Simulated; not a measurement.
## CuAs3 (built on the sites of a database entry of Sb3Au): following an unstable mode

Aim: this structure of CuAs3 (built on the sites of a database entry of Sb3Au) is to be tested for unstable modes, and one is followed downhill.

Method: DFT PBEsol, scalar-relativistic, plane waves, PAW.

The structure was built from a prototype and need not be the compound's stable phase.

## Step 1: Set-up

It takes space group Im-3m (No. 229, cubic). The conventional cell has a = 5.179 Å, b = 5.179 Å, c = 5.179 Å, α = 90.00°, β = 90.00°, γ = 90.00°. Nearest to As lie 2 Cu at 2.59 Å and 4 As at 2.59 Å. Nearest to Cu lie 6 As at 2.59 Å. Farther neighbours are not listed.

## Step 2: Phonons on a q mesh

The cell comes from relaxations at this level that are not shown. Stability and thermal properties need the whole zone. Linear response on a 2×2×2 q mesh gives force constants as far as a supercell of that size would.

input.yaml

```yaml
crystal:
  lattice:
    - [-2.5894909673, 2.5894909673, 2.5894909673]
    - [2.5894909673, -2.5894909673, 2.5894909673]
    - [2.5894909673, 2.5894909673, -2.5894909673]
  atoms:
    - { symbol: As, position: [0.0, 0.5, 0.5] }
    - { symbol: As, position: [0.5, 0.0, 0.5] }
    - { symbol: As, position: [0.5, 0.5, 0.0] }
    - { symbol: Cu, position: [0.0, 0.0, 0.0] }
kpoints:
  mp_grid: { grid: [10, 10, 10] }
hamiltonian:
  xc: pbesol
scf:
  occupations: { method: methfessel_paxton, width: 0.15 }
output:
  eigenvalues: true
phonons:
  method: dfpt
  qmesh: [2, 2, 2]
  temperatures: { t_max: 1000, t_step: 50 }
  qpath:
    path:
      - [[0.0, 0.0, 0.0], [0.5, -0.5, 0.5], [0.0, 0.0, 0.5], [0.0, 0.0, 0.0], [0.25, 0.25, 0.25], [0.5, -0.5, 0.5]]
      - [[0.25, 0.25, 0.25], [0.0, 0.0, 0.5]]
    npoints: 10
```

Started as:

```sh
> dft run input.yaml --threads 8 --pin off --max-ram 14336MiB --backend cpu --events-out ev --progress --plain --runs-dir out
```

Numbers of over 12 decimals in the logs are rounded to 6 here.

Log:

```text
Engine: dft, aarch64-unknown-linux-gnu
Pseudopotentials: kind: paw
Pseudopotential: As, paw, valence charge 15, recommended cutoff 420 eV (normal), As.paw
Pseudopotential: Cu, paw, valence charge 19, recommended cutoff 420 eV (normal), Cu.paw
Functional definition: PBEsol
  exchange = pbesol_x
  correlation = pbesol_c
Crystal: 4 atoms, lattice volume = 69.455 Å³
Basis set: ecut = 420 eV, 1409 PW (Γ), exchange–correlation on 60×60×60 points (8 copies of the dense FFT grid, shifted against one another)
Bands: 39, of which v1, the nominal top of the filled ones, is band 32 counted from 1 (31 counted from 0)
Symmetry: 48 space group operations
k-points: 47 of 1000
Non-local potential: As, projectors of the file, l = 0: 2, l = 1: 2, l = 2: 3, l = 3: 1
Non-local potential: Cu, projectors of the file, l = 0: 3, l = 1: 2, l = 2: 3, l = 3: 1
PAW form: soft (Blöchl's): semilocal exchange-correlation on the pseudo side does not see the compensation charge
PAW frozen core: As, regenerated for the run's functional, and the local potential with it (the file was generated under x = pbe(κ = 0.804, μ = 0.219515), c = pbe(β = 0.066725))
PAW frozen core: Cu, regenerated for the run's functional, and the local potential with it (the file was generated under x = pbe(κ = 0.804, μ = 0.219515), c = pbe(β = 0.066725))
PAW one-centre angular grid: As, 590 points (default); XC on 64 Gauss nodes
PAW one-centre angular grid: Cu, 590 points (default); XC on 64 Gauss nodes
Initial density: superposition of atomic densities (neutral atoms: chi_scale 0, normalization atom), corrected by the library's trained network
Initial wavefunctions: pseudopotential atomic-orbital guess
Functional: x = pbesol(κ = 0.804, μ = 0.123457), c = pbesol(β = 0.046)
SCF iter   1: F=—  HF=-21027.247525 eV  |F-HF|=—  |Δ(HF+E_count)|=         —  Δρ=7.31e-3  dr2=2.07e-2  ethr=1.77e-3  ⟨swp⟩=5.4  Hψ=6293  notcnv=0  defer=11
preconditioner: auto → Kerker (q_TF=auto, 2.691 Å⁻¹)  [metal: Δε(μ)=0.011 eV  Ē_g=9.381 eV  σ=0.150 eV  W_gap=0.06  n_scr=18 (ndim 8)  ℏωp=22.7 eV  f_vac=0.000  D(μ)=2.13/eV (n_scr^D=12)]
SCF iter   2: F=—  HF=-21027.243871 eV  |F-HF|=—  |Δ(HF+E_count)|=   3.65e-3  S|Δr|=    0.00e0  Δρ=1.14e-3  dr2=7.12e-4  ethr=3.23e-5  ⟨swp⟩=2.9  Hψ=3832  notcnv=0  defer=11
SCF iter   3: F=—  HF=-21027.243823 eV  |F-HF|=—  |Δ(HF+E_count)|=   4.82e-5  S|Δr|=    0.00e0  Δρ=9.85e-4  dr2=5.27e-4  ethr=1.11e-6  ⟨swp⟩=2.0  Hψ=1969  notcnv=0  defer=11
SCF iter   4: F=—  HF=-21027.243754 eV  |F-HF|=—  |Δ(HF+E_count)|=   6.97e-5  S|Δr|=    0.00e0  Δρ=1.66e-4  dr2=1.82e-5  ethr=8.23e-7  ⟨swp⟩=2.0  Hψ=1933  notcnv=0  defer=11
SCF iter   5: F=—  HF=-21027.243749 eV  |F-HF|=—  |Δ(HF+E_count)|=   4.17e-6  S|Δr|=    0.00e0  Δρ=8.01e-5  dr2=5.27e-6  ethr=2.85e-8  ⟨swp⟩=2.0  Hψ=3078  notcnv=0  defer=11
SCF iter   6: F=—  HF=-21027.243751 eV  |F-HF|=—  |Δ(HF+E_count)|=   1.16e-6  S|Δr|=    0.00e0  Δρ=3.33e-5  dr2=8.40e-7  ethr=8.23e-9  ⟨swp⟩=2.0  Hψ=3170  notcnv=0  defer=11
SCF iter   7: F=—  HF=-21027.243751 eV  |F-HF|=—  |Δ(HF+E_count)|=   1.25e-7  S|Δr|=    0.00e0  Δρ=8.38e-6  dr2=5.82e-8  ethr=1.31e-9  ⟨swp⟩=2.0  Hψ=3235  notcnv=0  defer=11
SCF iter   8: F=—  HF=-21027.243751 eV  |F-HF|=—  |Δ(HF+E_count)|=   3.18e-9  S|Δr|=    0.00e0  Δρ=1.45e-6  dr2=1.50e-9  ethr=9.10e-11  ⟨swp⟩=2.0  Hψ=3221  notcnv=0  defer=11
SCF iter   9: F=—  HF=-21027.243751 eV  |F-HF|=—  |Δ(HF+E_count)|=  8.73e-11  S|Δr|=    0.00e0  Δρ=3.13e-7  dr2=4.12e-11  ethr=2.34e-12  ⟨swp⟩=2.0  Hψ=3078  notcnv=0  defer=11
SCF iter  10: F=-21027.243751 eV  HF=-21027.243751 eV  |F-HF|=3.64e-12  |Δ(HF+E_count)|=  7.28e-12  S|Δr|=    0.00e0  Δρ=4.34e-8  dr2=1.85e-12  ethr=1.00e-12  ⟨swp⟩=8.6  Hψ=9005  notcnv=0
SCF 1 converged in 10 iterations: F = -21027.243751 eV  dr2 = 1.85e-12
  greatest PAW one-centre occupation: 1.000 electrons in one spin orbital (limit 2), on the Cu atom at site 3 (counted from 0), in its partial waves of l = 0
Initial density: read from a saved state, or passed on in memory by an earlier SCF of this step, an earlier step, the calling program or the single point that the run made first
iter 1 solved again at ethr=2.41e-8 eV; its pass at ethr=3.10e-3 eV (dr2=1.55e-5 eV) is discarded
SCF iter   1: F=—  HF=-21027.243750 eV  |F-HF|=—  |Δ(HF+E_count)|=         —  Δρ=1.64e-7  dr2=1.35e-11  ethr=2.41e-8  ⟨swp⟩=3.2  Hψ=11373  notcnv=0
eigensolver tolerance schedule: the retry pair's looser diagonalisation over-reported the residual by 1145617.55 of it (diagonalisation noise at an unbounded share of the residual, at the tolerance the schedule requests for it); recorded, not acted on — ethr = c·dr2/N_el stays at c = 1.0e-1
preconditioner: auto → Kerker (q_TF=auto, 2.691 Å⁻¹)  [metal: Δε(μ)=0.020 eV  Ē_g=9.406 eV  σ=0.150 eV  W_gap=0.11  n_scr=18 (ndim 8)  ℏωp=22.7 eV  f_vac=0.000  D(μ)=2.07/eV (n_scr^D=12)]
SCF iter   2: F=—  HF=-21027.243751 eV  |F-HF|=—  |Δ(HF+E_count)|=   9.90e-7  S|Δr|=    0.00e0  Δρ=1.06e-7  dr2=3.25e-12  ethr=1.00e-12  ⟨swp⟩=3.3  Hψ=8520  notcnv=0
SCF iter   3: F=-21027.243751 eV  HF=-21027.243751 eV  |F-HF|=0.00e0  |Δ(HF+E_count)|=  3.64e-12  S|Δr|=    0.00e0  Δρ=4.78e-8  dr2=1.05e-12  ethr=1.00e-12  ⟨swp⟩=1.3  Hψ=3907  notcnv=0
SCF 2 converged in 3 iterations: F = -21027.243751 eV  dr2 = 1.05e-12
phonons: the bands overlap, so this run is a metal and interpolates without the dipole-dipole term. If the crystal is really an insulator or semiconductor, its LO-TO splitting is missing
NSCF: frozen V_eff on 47 k-points
NSCF: frozen V_eff on 171 k-points
DFPT response loops at q = (0, 0, 0) (fractional): preconditioner auto → Kerker (q_TF=auto, 2.691 Å⁻¹) (partly filled bands, converged f_vac=0.000); β = 1.00, the filter's whole step (`scf.mixing.beta` (0.50) is not read by the response loops under this deck's `scf.mixing.preconditioner`; to damp them name `kerker` or `kerker_dos`, under which they read `scf.mixing.beta`, and type it under 1.00, their step now; both keys bind the ground state too); Broyden in place of MSR1
NSCF: frozen V_eff on 564 k-points
DFPT response loops at q = (0, 0, -0.5) (fractional): mixed as the last ones told, above
NSCF: frozen V_eff on 342 k-points
DFPT response loops at q = (-0.5, -0.5, -0.5) (fractional): mixed as the last ones told, above
SCF converged after 10 iterations
Stability not checked: this state was not tested for a lower state beside it, because cold or Methfessel-Paxton smearing, or corrected tetrahedra, fill the levels in a way that the test cannot read (fill_not_monotonic; see scf.lower_state_search)
Free energy (F): -21027.243751 eV
Harris-Foulkes:  -21027.243751 eV  (|F-HF|=3.64e-12)
Internal energy: -21027.241561 eV  (E = F + TS)
E sigma→0 (E₀):  -21027.243203 eV
Entropy (-TS):   -0.002189 eV (-0.547 meV/atom)
Fermi energy:    12.708496 eV
--- Per-component energies (eV) ---
  E_band       = -1035.433146
  E_kinetic    = 609.952146
  E_local      = -9216.782884  (includes V_loc(G=0)·N_el)
  E_nonlocal   = -1611.282800
  E_hartree    = 4647.422225
  E_xc         = -325.810245
  E_vxc        = -354.030155  (∫ρ·V_xc dr)
  E_paw        = -7006.296927  (= ΣΔE_a)
  E_vpaw       = 241.865831  (= ΣTr[D̂ρ^β])
  E_aug_tail   = 0.000301  (compensation charges beyond the density's cutoff)
  E_ewald      = -8127.548866
  E_core_change = 3.105488  (= ΣΔE_core)
  E_smearing   = -0.002189  (= −TS)
  E_closure    = 0.000000  (closes the sum)
  Σ components = -21027.243751   (vs F -21027.243751, Δ=0.00e0)
--- Band table (eV; the first three rows and the last of 47) ---
  k-point 0: bands = [... 28 lower, 10.0798, 10.0798, 10.8332, 10.8332, 10.8332, 13.5687, 16.4719, 16.4719, ... 3 higher]
  k-point 1: bands = [... 28 lower, 9.7522, 9.8744, 10.5644, 10.7360, 11.3435, 14.1218, 16.7047, 16.7310, ... 3 higher]
  k-point 2: bands = [... 28 lower, 9.9107, 10.0508, 10.4997, 10.5723, 12.2816, 15.0927, 17.0217, 17.2408, ... 3 higher]
  k-point 46: bands = [... 28 lower, 9.9706, 9.9706, 12.7150, 12.7150, 12.7150, 15.1968, 20.1738, 20.1738, ... 3 higher]
--- Phonons (Γ-DFPT): 3 representative perturbations + reference (Σ response iterations 9) ---
  ASR residual: 1.937e-5 → 0.000e0 eV/Å²; symmetrization residual: 1.990e-5 eV/Å²
  ASR residual per site (eV/Å²): 1.94e-5 1.94e-5 1.94e-5 7.23e-6
  Γ frequencies (cm⁻¹): -51.01 -51.01 -51.01 0.00 0.00 0.00 91.53 91.53 91.53 149.85 149.85 149.85
--- Phonons (arbitrary-q DFPT): 3 irreducible q on the 2×2×2 mesh ---
  q = [0.0000, 0.0000, 0.0000] (star 1, of the zone-centre solve; hermiticity 1.07e-5, symmetrization 1.02e-11): -51.01 -51.01 -51.01 -0.00 -0.00 0.00 91.53 91.53 91.53 149.85 149.85 149.85
  q = [0.0000, 0.0000, -0.5000] (star 6, 7 solved perturbations in 1752 linear systems a pass and spin channel, the states on 282 of 1000 k-point pairs; hermiticity 3.46e-6, symmetrization 7.15e-12): -119.13 -43.96 62.42 80.31 85.42 131.35 133.26 143.36 154.83 174.91 178.08 181.99
  q = [-0.5000, -0.5000, -0.5000] (star 1, 3 solved perturbations in 375 linear systems a pass and spin channel, the states on 171 of 1000 k-point pairs; hermiticity 6.61e-6, symmetrization 9.15e-12): -23.33 -23.33 -23.33 44.08 44.08 44.08 87.07 87.07 87.07 158.98 158.98 158.98
  sum rule: each row above includes the acoustic sum rule's correction from the zone centre's row sums; it moved no ω² by more than (0.27 cm⁻¹)²
  mesh force constants: q→R imaginary residual 9.02e-18; ASR residual 1.937e-5 → 0.000e0 eV/Å²; symmetrization residual 6.217e-15 eV/Å²
  interpolated dispersion: 62 rows × 12 modes
  density of states and harmonic sums: on the 18×18×18 q-mesh, interpolated from the force constants of a 2×2×2 supercell (no non-analytic term)
  largest difference from the sums on the solved wave vectors: F 2.93e-1 eV, S 3.95e-4 and C_V 1.06e-4 eV/K
  zero-point energy: 0.076085 eV/cell   skipped modes (ω ≤ 0): 283, of them read as no rigid motion or as one in doubt: 280 (1.434e0 modes/cell left out, lowest -119.13 cm⁻¹)   left out of the sums: 1.20e-1 of the cell's modes: C_V's classical limit lies that fraction below 3 k_B per atom; for a crystal, a wire or a layer, F and S can be off by more, and a phonons.interpolated_qmesh denser along its periods is the remedy for the sampling
```

The job ended after 1.7 min (8 threads of Arm Neoverse V2, shared host; peak memory 2.1 GiB; 13 min of CPU time).

Numbers from this step:

```yaml
volume_per_atom: 17.36 Å³
gap_on_the_k_mesh: 0 eV
sum_rule_residual_before_enforcement: 1.94e-5 eV/Å²
lowest_frequency_on_the_path: -119.1 cm⁻¹
point_group: m-3m
highest_frequency_on_the_path_or_at_a_solved_wavevector: 188.9 cm⁻¹
highest_optical_mode_at_the_zone_centre_no_lo_to_term: 149.8 cm⁻¹
lowest_optical_zone_centre_mode: -51.01 cm⁻¹
lowest_mode_on_the_q_mesh_acoustic_modes_at_gamma_apart: -119.1 cm⁻¹
```

Frequencies (cm⁻¹) solved at each irreducible wavevector; negative means imaginary. Frequencies by wavevector, by row:

| q in reciprocal lattice units | star | mode 1 | mode 2 | mode 3 | mode 4 | mode 10 | mode 11 | mode 12 |
| --- | --- | --- | --- | --- | --- | --- | --- | --- |
| 0 0 0 | 1 | -51 | -51 | -51 | 0 | 149.8 | 149.8 | 149.8 |
| 0 0 -0.5 | 6 | -119.1 | -44 | 62.4 | 80.3 | 174.9 | 178.1 | 182 |
| -0.5 -0.5 -0.5 | 1 | -23.3 | -23.3 | -23.3 | 44.1 | 159 | 159 | 159 |

Interpolated from a 2×2×2 q mesh, rough between the solved points. The phonon branches at the labelled points (cm⁻¹):

| point | branch 1 | branch 2 | branch 3 | branch 4 | branch 9 | branch 10 | branch 11 | branch 12 |
| --- | --- | --- | --- | --- | --- | --- | --- | --- |
| Γ | -51 | -51 | -51 | 0 | 92 | 150 | 150 | 150 |
| halfway | -89 | -89 | 44 | 52 | 149 | 149 | 174 | 189 |
| H | -23 | -23 | -23 | 44 | 87 | 159 | 159 | 159 |
| halfway | -80 | 19 | 54 | 62 | 137 | 148 | 150 | 151 |
| N | -119 | -44 | 62 | 80 | 155 | 175 | 178 | 182 |
| halfway | -92 | 46 | 48 | 76 | 135 | 146 | 147 | 152 |
| Γ | -51 | -51 | -51 | 0 | 92 | 150 | 150 | 150 |
| halfway | 55 | 55 | 82 | 88 | 140 | 142 | 149 | 149 |
| P | -12 | -12 | 104 | 129 | 147 | 175 | 175 | 175 |
| halfway | 30 | 30 | 75 | 107 | 131 | 144 | 147 | 147 |
| H | -23 | -23 | -23 | 44 | 87 | 159 | 159 | 159 |
| jump to P | -12 | -12 | 104 | 129 | 147 | 175 | 175 | 175 |
| halfway | -33 | 54 | 58 | 97 | 151 | 172 | 174 | 175 |
| N | -119 | -44 | 62 | 80 | 155 | 175 | 178 | 182 |

Symmetry leaves 3 wavevectors to solve. The lowest mode among them, the acoustic zeros apart, lies at q = (0, 0, -0.5) and is imaginary, 119.1i cm⁻¹, so the energy falls along it.

## Step 3: The mode frozen in, largest atomic shift 0 Å

The mode followed lies at q = (0, 0, -0.5) with frequency 119.1i cm⁻¹, the softest among the wavevectors solved. At small amplitude the distorted cell has space group no. 66 by a symmetry search on the positions. The undistorted cell that holds it gives the zero of energy on the same k mesh.

System of this step: CuAs3 (built on the sites of a database entry of Sb3Au). Symmetry: Im-3m, No. 229, cubic system. Conventional cell: a = 5.179 Å, b = 5.179 Å, c = 5.179 Å, α = 90.00°, β = 90.00°, γ = 90.00°. Nearest to As lie 4 As at 2.59 Å and 2 Cu at 2.59 Å. Nearest to As lie 2 Cu at 2.59 Å and 4 As at 2.59 Å. Cu has 6 As at 2.59 Å nearest. Farther neighbours are not listed.

input.yaml

```yaml
crystal:
  lattice:
    - [-2.5894909673, 2.5894909673, 2.5894909673]
    - [2.5894909673, -2.5894909673, 2.5894909673]
    - [5.1789819346, 5.1789819346, 0.0]
  atoms:
    - { symbol: As, position: [0.75, 0.25, 0.25] }
    - { symbol: As, position: [0.25, 0.75, 0.75] }
    - { symbol: As, position: [0.25, 0.75, 0.25] }
    - { symbol: As, position: [0.75, 0.25, 0.75] }
    - { symbol: As, position: [0.5, 0.5, 0.0] }
    - { symbol: As, position: [0.0, 0.0, 0.5] }
    - { symbol: Cu, position: [0.5, 0.5, 0.5] }
    - { symbol: Cu, position: [0.0, 0.0, 0.0] }
kpoints:
  mp_grid: { grid: [8, 8, 4] }
hamiltonian:
  xc: pbesol
scf:
  occupations: { method: methfessel_paxton, width: 0.15 }
output:
  forces: true
  stress: true
  eigenvalues: true
```

Log:

```text
[...]
Crystal: 8 atoms, lattice volume = 138.910 Å³
Basis set: ecut = 420 eV, 2761 PW (Γ), exchange–correlation on 60×60×100 points (8 copies of the dense FFT grid, shifted against one another)
Bands: 77, of which v1, the nominal top of the filled ones, is band 64 counted from 1 (63 counted from 0)
Symmetry: 16 space group operations
[...]
k-points: 63 of 256
[...]
k-point 0: bands = [... 60 lower, 10.8268, 10.8275, 10.8411, 12.0215, 12.6242, 12.8478, 13.5703, 14.0847, ... 9 higher]
  k-point 1: bands = [... 60 lower, 10.5238, 10.6939, 10.8447, 11.5541, 11.8434, 13.9808, 14.3547, 14.6665, ... 9 higher]
  k-point 2: bands = [... 60 lower, 10.3702, 10.3702, 10.8262, 10.8262, 12.8276, 12.8276, 15.6133, 15.6133, ... 9 higher]
  k-point 62: bands = [... 60 lower, 10.6955, 10.6955, 11.5625, 11.5625, 13.7209, 13.7209, 17.1394, 17.1394, ... 9 higher]
[key lines of the parts left out:]
SCF converged after 8 iterations
Free energy (F): -42054.474925 eV
Fermi energy:    12.666635 eV
P = ⅓ Tr σ = -0.0780 GPa (-0.780 kbar)
```

The job ended after 4.8 s (8 threads; peak memory 1 GiB).

Numbers from this step:

| Item | Value |
| --- | --- |
| pressure | -0.07796 GPa |
| energy from the undistorted cell | 0 meV/atom |

The run ends at a pressure of -0.08 GPa.

## Step 4: The mode frozen in, largest atomic shift 0.04 Å

The atoms are moved along the unstable eigenvector, the largest shift by 0.04 Å, with the cell fixed.

input.yaml, the sections that differ from step 3:

```yaml
crystal:
  lattice:
    - [-2.5894909673, 2.5894909673, 2.5894909673]
    - [2.5894909673, -2.5894909673, 2.5894909673]
    - [5.1789819346, 5.1789819346, 0.0]
  atoms:
    - { symbol: As, position: [0.7577235257, 0.2577235257, 0.25] }
    - { symbol: As, position: [0.2422764743, 0.7422764743, 0.75] }
    - { symbol: As, position: [0.2422764743, 0.7422764743, 0.25] }
    - { symbol: As, position: [0.7577235257, 0.2577235257, 0.75] }
    - { symbol: As, position: [0.5, 0.5, 0.0] }
    - { symbol: As, position: [0.0, 0.0, 0.5] }
    - { symbol: Cu, position: [0.5, 0.5, 0.5] }
    - { symbol: Cu, position: [0.0, 0.0, 0.0] }
# kpoints, hamiltonian, scf, output: as in step 3
```

Log:

```text
[...]
Crystal: 8 atoms, lattice volume = 138.910 Å³
Basis set: ecut = 420 eV, 2761 PW (Γ), exchange–correlation on 60×60×100 points (8 copies of the dense FFT grid, shifted against one another)
Bands: 77, of which v1, the nominal top of the filled ones, is band 64 counted from 1 (63 counted from 0)
Symmetry: 8 space group operations
[...]
k-points: 63 of 256
[...]
k-point 0: bands = [... 60 lower, 10.8272, 10.8313, 10.8426, 12.0093, 12.6314, 12.8445, 13.5708, 14.0654, ... 9 higher]
  k-point 1: bands = [... 60 lower, 10.5190, 10.6585, 10.8688, 11.5598, 11.8475, 13.9665, 14.3550, 14.6714, ... 9 higher]
  k-point 2: bands = [... 60 lower, 10.3716, 10.3716, 10.8265, 10.8265, 12.8297, 12.8297, 15.6134, 15.6134, ... 9 higher]
  k-point 62: bands = [... 60 lower, 10.6944, 10.6944, 11.5641, 11.5641, 13.7253, 13.7253, 17.1274, 17.1274, ... 9 higher]
[key lines of the parts left out:]
SCF converged after 8 iterations
Free energy (F): -42054.482189 eV
Fermi energy:    12.653751 eV
P = ⅓ Tr σ = 0.1070 GPa (1.070 kbar)
```

Run time: 4.9 s. Hardware: 8 threads; peak memory 1 GiB.

Numbers from this step:

| Item | Value |
| --- | --- |
| pressure | 0.1070 GPa |
| energy from the undistorted cell | -1.114 meV/atom |

The energy, extrapolated to zero smearing, is -1.11 meV/atom against the undistorted cell.

The run ends at a pressure of 0.11 GPa, with forces up to 0.019 eV/Å.

## Step 5: Energy along the mode, all amplitudes (two of the runs are shown above)

An imaginary frequency means negative curvature, so the energy should fall and then rise again as anharmonic terms take over.

Numbers from this step:

```yaml
depth_at_the_lowest_point_sampled: 1.114 meV/atom
largest_atomic_shift_at_that_point: 0.04 Å
```

The energy from the parent by largest atomic shift:

```
largest atomic shift (Å)  energy from the parent (meV/atom)
                  0.0000                                  0
                  0.0400                              -1.11
                  0.0800                              0.993
                  0.1400                               22.3
```

Displacement at unit largest shift by atom:

```
atom  x (Å)  y (Å)  z (Å)  size
 As1   0.00   0.00   1.00  1.00
 As2   0.00   0.00  -1.00  1.00
 As3   0.00   0.00  -1.00  1.00
 As4   0.00   0.00   1.00  1.00
 As5   0.00   0.00   0.00  0.00
 As6   0.00   0.00   0.00  0.00
 Cu7   0.00   0.00   0.00  0.00
 Cu8   0.00   0.00   0.00  0.00
```

The lowest of the steps tried is at 0.04 Å, 1.11 meV/atom below the parent; the bottom of the well need not coincide with a step.

[end of part 1 of 2]

[Logs are printed without paths, hosts, clocks, repeated set-up lines and the standing remarks that a program may print on its own settings, such as how far it seeks lower states.]

[Hosts, paths, dates, database ids (printed as entryN), source tags and the programs' standing remarks are cut or masked in the printed files.]
